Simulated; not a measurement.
# Be(0001): dipole of the cell against applied field, fitted and tested on a withheld row

System: Be(0001), 5 Be in the cell. Cell as run: a = 2.290, b = 2.290, c = 25.177 Å, angles 90.0, 90.0, 60.0°, 5 atoms. From the study “How Be(0001) screens a field”.

Method: plane-wave DFT, PBE, built-in PAW; screening of a field by a metal slab. The atoms are held at bulk positions with the tabulated experimental lattice constant.

The table, with one value held back:

```csv
applied field (V/Å),dipole of the cell (e·Å)
-0.2,-0.0505
-0.1,-0.0253
-0.05,?
0,0.0000
0.05,0.0126
0.1,0.0253
0.2,0.0505
0.4,0.1011
```

Choose a law, fit it, and give the withheld dipole of the cell (applied field = -0.05 V/Å).

**Law.** In a weak field the induced dipole is proportional to the field, so the points should lie on a straight line whose intercept is the permanent dipole. In symbols, p = c0 + c1 F, with dipole of the cell in e·Å.

**Fit.** Least squares on 7 rows: the means are 0.0642857 for F and 0.0162429 for the value; the sums about the means are Sxx = 0.233571 and Sxy = 0.0590207. So c1 = Sxy/Sxx = 0.252688 and c0 = 0.0162429 − c1 × 0.0642857 = -1.3761e-6.

```
applied field (V/Å)  computed       fit  computed − fit
               -0.2   -0.0505  -0.05054         0.00004
               -0.1   -0.0253  -0.02527        -0.00003
                  0    0.0000   0.00000         0.00000
               0.05    0.0126   0.01263        -0.00003
                0.1    0.0253   0.02527         0.00003
                0.2    0.0505   0.05054        -0.00004
                0.4    0.1011   0.10107         0.00003
```

The slope, 0.253 e Å²/V, is the response of the cell; times 14.40 eV Å it is a polarisability volume α of 3.64 Å³. Over the cell's area of 4.542 Å², 4πα/A = 10.1 Å, which in a slab model is d (1 − 1/ε).

**Prediction.** At applied field = -0.05 V/Å the law predicts -0.01264 e·Å. The computed value is -0.0126 e·Å, within one unit of its last digit of the prediction. The row lies between fitted rows, so this is an interpolation. The miss is of the size of the rounding of the printed values.

Measured cost of this study's runs, whether or not they are used above (SCF, PBE, Be, 5 atoms, k-mesh 24×24×1, cutoff 420 eV): 8 runs, 12 to 13 s each, on 2 threads of Arm Neoverse N1, shared host.

[Logs are printed without paths, hosts, clocks, repeated set-up lines and the standing remarks that a program may print on its own settings, such as how far it seeks lower states.]

[Hosts, paths, dates, database ids (printed as entryN), source tags and the programs' standing remarks are cut or masked in the printed files.]

[Maps of the electrostatic potential energy from the program leave out the sawtooth potential of an applied field or a dipole correction, so their vacuum need not be flat; planar profiles and work functions include it.]
